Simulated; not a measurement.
# Quasiparticle gap of Te3As2 (quintuple layer), part 2 of 2

Aim: the quasiparticle gap of Te3As2 (quintuple layer), starting from HSE06.

HSE06, then G0W0 on it, plane waves, PAW. Known limits of the many-body steps: not at the basis limit; coarse mesh for a sheet; no spin-orbit coupling.

So far. Step 2 (The starting point: HSE06): The gap is indirect, with the least direct gap 0.07 eV higher.

In doubt: masses and optical values from hybrid runs of this build are listed as unsure, which bears on the screening that GW takes from such a start.

### 3. G0W0 on the 6×6×1 mesh

Now the one-shot GW correction: screening in the RPA, then the self-energy of the levels asked for. This step takes PAW set soft_1 files.

This step: G0W0 on HSE06, plane waves, PAW; PAW set soft_1.

Contents of input.yaml:

```yaml
crystal:
  lattice:
    - [4.0679918065, 0.0, 0.0]
    - [-2.0339959032, 3.5229842468, 0.0]
    - [0.0, 0.0, 37.1]
  atoms:
    - { symbol: Te, position: [0.0, 0.0, 0.5] }
    - { symbol: As, position: [0.3333333333, 0.6666666667, 0.5501909022] }
    - { symbol: As, position: [0.6666666667, 0.3333333333, 0.4498090978] }
    - { symbol: Te, position: [0.6666666667, 0.3333333333, 0.5934760859] }
    - { symbol: Te, position: [0.3333333333, 0.6666666667, 0.4065239141] }
  periodic: [true, true, false]
kpoints:
  mp_grid: { grid: [6, 6, 1] }
hamiltonian:
  xc: hse06
  pseudopotentials: { kind: paw, paw: { folder: soft_1 } }
scf:
  occupations: { method: fixed }
gw:
  n_empty_bands: 294
  ecut_chi: 39.0
  qp_bands: [v2, c2]
  qp_kpoints: band_edges
  screening: { model: contour_deformation }
```

Launch:

```bash
dft run input.yaml --threads 4 --pin off --max-ram 17510MiB --backend cpu --events-out ev --progress --plain --runs-dir out
```

Numbers of over 12 decimals in the logs are rounded to 6 here.

The log of the run:

```text
[...]
Crystal: 5 atoms, lattice volume = 531.698 Å³
Basis set: ecut = 420 eV, 10407 PW (Γ)
Bands: 47, of which v1, the nominal top of the filled ones, is band 39 counted from 1 (38 counted from 0)
Symmetry: 12 space group operations
[...]
k-points: 7 of 36
[...]
SCF iter   7: F=-30652.428507 eV  HF=-30652.428535 eV  |F-HF|=2.79e-5  |Δ(HF+E_count)|=   3.46e-5  Δρ=1.17e-4  dr2=5.33e-5  ethr=3.45e-7  ⟨swp⟩=2.9  Hψ=736  notcnv=0
SCF 1 stopped early in 7 iterations: F = -30652.428507 eV  dr2 = 5.33e-5
[...]
Frozen-core exchange: fock
SCF iter   1: F=—  HF=-30667.530483 eV  |F-HF|=—  |Δ(HF+E_count)|=         —  Δρ=2.75e-3  dr2=5.18e-2  ethr=6.83e-7  ⟨swp⟩=12.7  Hψ=1792  notcnv=0
[...]
SCF iter   6: F=-30667.520296 eV  HF=-30667.520297 eV  |F-HF|=7.44e-7  |Δ(HF+E_count)|=   3.82e-6  Δρ=6.82e-6  dr2=2.68e-6  ethr=3.86e-8  ⟨swp⟩=3.0  Hψ=742  notcnv=0
SCF 2 stopped early in 6 iterations: F = -30667.520296 eV  dr2 = 2.68e-6
hybrid outer 1: dexx = +1.666e-2 eV, tail = 1.33e-4 eV
[...]
Frozen-core exchange: fock
SCF iter   1: F=—  HF=-30667.520169 eV  |F-HF|=—  |Δ(HF+E_count)|=         —  Δρ=1.81e-5  dr2=7.02e-6  ethr=8.56e-7  ⟨swp⟩=2.4  Hψ=734  notcnv=0
[...]
SCF iter   3: F=-30667.520174 eV  HF=-30667.520174 eV  |F-HF|=2.44e-8  |Δ(HF+E_count)|=   8.95e-7  Δρ=3.78e-6  dr2=5.81e-8  ethr=4.14e-10  ⟨swp⟩=4.4  Hψ=1030  notcnv=0  defer=3
SCF 3 converged in 3 iterations: F = -30667.520174 eV  dr2 = 5.81e-8
[...]
NSCF: frozen V_eff on 7 k-points
Exchange-term sweep: 0 of 7 (spin, k) points
Exchange-term sweep: 1 of 7 (spin, k) points, by pair densities for want of memory
Exchange-term sweep: 2 of 7 (spin, k) points, by pair densities for want of memory
Exchange-term sweep: 3 of 7 (spin, k) points, by pair densities for want of memory
Exchange-term sweep: 4 of 7 (spin, k) points, by pair densities for want of memory
Exchange-term sweep: 5 of 7 (spin, k) points, by pair densities for want of memory
Exchange-term sweep: 6 of 7 (spin, k) points, by pair densities for want of memory
Exchange-term sweep: 7 of 7 (spin, k) points, by pair densities for want of memory
G₀W₀ screening: q 1/7
[... further progress lines ...]
[...]
Free energy (F): -30667.520174 eV
Frozen-core exchange: fock
[...]
Internal energy: -30667.520174 eV  (E = F + TS)
E sigma→0 (E₀):  -30667.520174 eV
Fermi energy:    -5.295902 eV
[...]
--- Band table (eV; the first three rows and the last of 7) ---
  k-point 0: bands = [... 35 lower, -6.5481, -5.8960, -5.6919, -5.6919, -4.0278, -3.8588, -3.8588]
  k-point 1: bands = [... 35 lower, -7.2307, -5.8385, -5.5607, -5.2959, -3.7520, -3.4662, -3.2434]
  k-point 2: bands = [... 35 lower, -7.6709, -6.6373, -5.9164, -5.8374, -3.5873, -3.0888, -2.8900]
  k-point 6: bands = [... 35 lower, -8.5953, -6.8801, -5.8732, -5.8732, -3.2803, -2.6232, -2.6232]
  the weakly bound empty levels are not read free of the cell's end (exact_exchange)
  guard bands above this table: 5 of the run's 47 bands. The solve was not asked for them (output.publish_guard_bands: true or output.eigenvalues: true publishes all)
--- G₀W₀: contour deformation, 6 samples at zero and on the imaginary axis and 1 off it, 36 q-points, 294 empty bands' worth ---
  eigenvalues of the whole cell's RPA ε∞ on this k-mesh (on a slab, of 1 + 4πα/V) = 1.2479, 9.5648, 9.5648; static W/v taken at q = 0 is 0.276537
  gw.qp_kpoints: band_edges: 7 of 7 stored k-points solved, in 1 pass; an edge of the gap read off the rows below is read off those points alone
    ik  band        ε_KS         Σx   Σc(E_QP)       V_xc       Z   E_QP_lin       E_QP  E_QP is
     0    38     -5.6919   -15.0484     1.1728   -14.2584  0.7367    -5.3127    -5.3091  root
     0    39     -5.6919   -15.0484     1.1728   -14.2584  0.7367    -5.3127    -5.3091  root
     0    40     -4.0278   -10.3105    -2.8652   -13.5732  0.7503    -3.6263    -3.6304  root
     0    41     -3.8588   -10.9214    -2.2545   -13.5956  0.7381    -3.4345    -3.4390  root
     1    38     -5.5607   -15.2328     1.2086   -14.4243  0.7371    -5.1644    -5.1607  root
     1    39     -5.2959   -14.8540     0.8745   -14.3640  0.7399    -4.9146    -4.9114  root
     1    40     -3.7520   -10.3931    -2.6959   -13.4777  0.7450    -3.3593    -3.3633  root
     1    41     -3.4662   -10.9252    -2.4249   -13.7691  0.7350    -3.0422    -3.0472  root
     2    38     -5.9164   -14.0097     0.8218   -13.5086  0.7330    -5.5983    -5.5957  root
     2    39     -5.8374   -15.1172     1.3225   -14.1810  0.7325    -5.4549    -5.4511  root
     2    40     -3.5873    -9.8364    -2.8335   -13.0087  0.7435    -3.2453    -3.2485  root
     2    41     -3.0888   -10.6904    -2.6420   -13.7280  0.7299    -2.6881    -2.6933  root
     3    38     -6.2486   -14.4344     1.2228   -13.5419  0.7260    -5.9216    -5.9183  root
     3    39     -6.0218   -15.0723     1.3934   -14.0594  0.7293    -5.6452    -5.6413  root
     3    40     -3.9568    -9.4799    -2.6928   -12.4771  0.7448    -3.6498    -3.6523  root
     3    41     -3.0478   -10.5075    -2.6964   -13.5846  0.7294    -2.6620    -2.6670  root
     4    38     -5.7602   -14.3316     0.8976   -13.7792  0.7339    -5.4179    -5.4150  root
     4    39     -5.4892   -14.8199     0.9153   -14.2850  0.7384    -5.1121    -5.1088  root
     4    40     -3.6235   -10.4951    -2.5233   -13.4067  0.7427    -3.2311    -3.2352  root
     4    41     -3.1651    -9.8911    -2.7924   -13.0138  0.7334    -2.8314    -2.8349  root
     5    38     -6.1049   -14.8259     1.3691   -13.8170  0.7269    -5.7484    -5.7447  root
     5    39     -5.6472   -14.7131     0.9969   -14.0847  0.7358    -5.2820    -5.2787  root
     5    40     -3.7034    -9.7004    -2.6069   -12.6250  0.7424    -3.3829    -3.3857  root
     5    41     -2.8126    -9.9753    -2.9378   -13.2480  0.7265    -2.4732    -2.4777  root
     6    38     -5.8732   -14.6791     1.1978   -13.8365  0.7315    -5.5214    -5.5181  root
     6    39     -5.8732   -14.6791     1.1978   -13.8365  0.7315    -5.5214    -5.5181  root
     6    40     -3.2803    -9.3969    -2.8915   -12.5842  0.7375    -2.9818    -2.9845  root
     6    41     -2.6232   -10.0375    -2.9990   -13.3737  0.7224    -2.2827    -2.2862  root
```

Wall time 15 min (4 threads of Arm Neoverse V2, shared host); peak memory 8.7 GiB; 58 min of CPU time.

Numbers from this step:

```
bands summed                                 : 333
plane waves in the screening matrix          : 277
q-points in the mesh                         : 36
G0W0 gap on the mesh                         : 1.259 eV
k of the valence top                         : 0, 0.1667, 0
k of the conduction bottom                   : 0, -0.5, 0
starting gap on the mesh                     : 1.268 eV
Z at the valence top                         : 0.7399
Z at the conduction bottom                   : 0.7448
least direct G0W0 gap on the computed points : 1.548 eV
```

The gap on the mesh goes from 1.27 eV to 1.26 eV, a correction of −0.01 eV, though a band edge has moved to another state. The start differs from the 1.00 eV found before because this mesh misses an edge.

Limits: finite bands, cutoff and mesh; coarse mesh for a sheet; no spin-orbit coupling. v1 is the top filled band, c1 the lowest empty one. Levels before and after the correction, in eV, zero at the valence-band top of each column:

```
       conduction bottom  valence top
HSE06               1.27         0.00
 G0W0               1.26         0.00
```

```
                level  occupation  energy (eV)
HSE06  (0 0.167 0) v2           2       -0.265
HSE06  (0 0.167 0) v1           2        0.000
HSE06  (0 0.167 0) c1           0        1.544
HSE06  (0 0.167 0) c2           0        1.830
HSE06   (0 -0.5 0) v2           2       -0.953
HSE06   (0 -0.5 0) v1           2       -0.726
HSE06   (0 -0.5 0) c1           0        1.339
HSE06   (0 -0.5 0) c2           0        2.248
 G0W0  (0 0.167 0) v2           2       -0.249
 G0W0  (0 0.167 0) v1           2        0.000
 G0W0  (0 0.167 0) c1           0        1.548
 G0W0  (0 0.167 0) c2           0        1.864
 G0W0   (0 -0.5 0) v2           2       -1.007
 G0W0   (0 -0.5 0) v1           2       -0.730
 G0W0   (0 -0.5 0) c1           0        1.259
 G0W0   (0 -0.5 0) c2           0        2.244
```

The parts of the quasiparticle energy at the two band edges (eV; QP = start + Σx + Σc − Vxc):

```
 run               edge  start      Σx     Σc     Vxc     Z     QP
G0W0        valence top  -5.30  -14.85   0.87  -14.36  0.74  -4.91
G0W0  conduction bottom  -3.96   -9.48  -2.69  -12.48  0.74  -3.65
```

For a hybrid start, Vxc holds its share of exact exchange. Where G0W0 reorders the edges (G0W0), the two states listed lie further apart at the start than the starting gap.

### 4. Outcome

```
HSE06 gap            : 1.00 eV, indirect
G0W0 gap on the mesh : 1.26 eV, from k = (0.000, 0.167, 0.000) to k = (0.000, -0.500, 0.000)
GW settings          : 6×6×1 mesh, 294 empty bands, screening to 39 eV, PAW set soft_1 files
known limits         : not at the basis limit; coarse mesh for a sheet; no spin-orbit coupling
```

The correction moves the gap on the mesh from 1.27 eV to 1.26 eV (−0.01 eV). The two states that bound the G0W0 gap shift by +0.38 and +0.30 eV on the run's own scale; in a sheet such absolute shifts are far from their band limit. G0W0 reorders the edges: its gap runs from (0.000, 0.167, 0.000) to (0.000, -0.500, 0.000), states that lie 1.34 eV apart in HSE06. Like for like they move by −0.08 eV; the correction varies over the zone, so a rigid shift is only rough here. Z is 0.74 and 0.74 at the edges, as usual for well-defined quasiparticles. The GW step took 15 min, about 10 times the 87 s of the HSE06 step. Bands and cutoff are finite, so the gap is not at the basis limit. The miss can reach some tenths of an eV and take either sign; the mesh is an error of its own. Mesh or cutoff lie under what a gap needs, so these runs test behaviour and cost; their gaps are not to be quoted. The mesh in the plane is coarse for a sheet; gap and any exciton binding can still move on denser ones. The many-body steps are scalar-relativistic: spin-orbit coupling is not in them.

[Paths, hosts, dates, memory and timing lines, banners, echoed tables and standing remarks are left out of the program output.]

[Logs are printed without paths, hosts, clocks, repeated set-up lines and the standing remarks that a program may print on its own settings, such as how far it seeks lower states.]

[Runs of the session that timed out or met a known fault of the program may be left out.]

[Cells called generated may have been cut or substituted from an entry of the Crystallography Open Database or the Materials Project.]

[Hosts, paths, dates, database ids (printed as entryN), source tags and the programs' standing remarks are cut or masked in the printed files.]
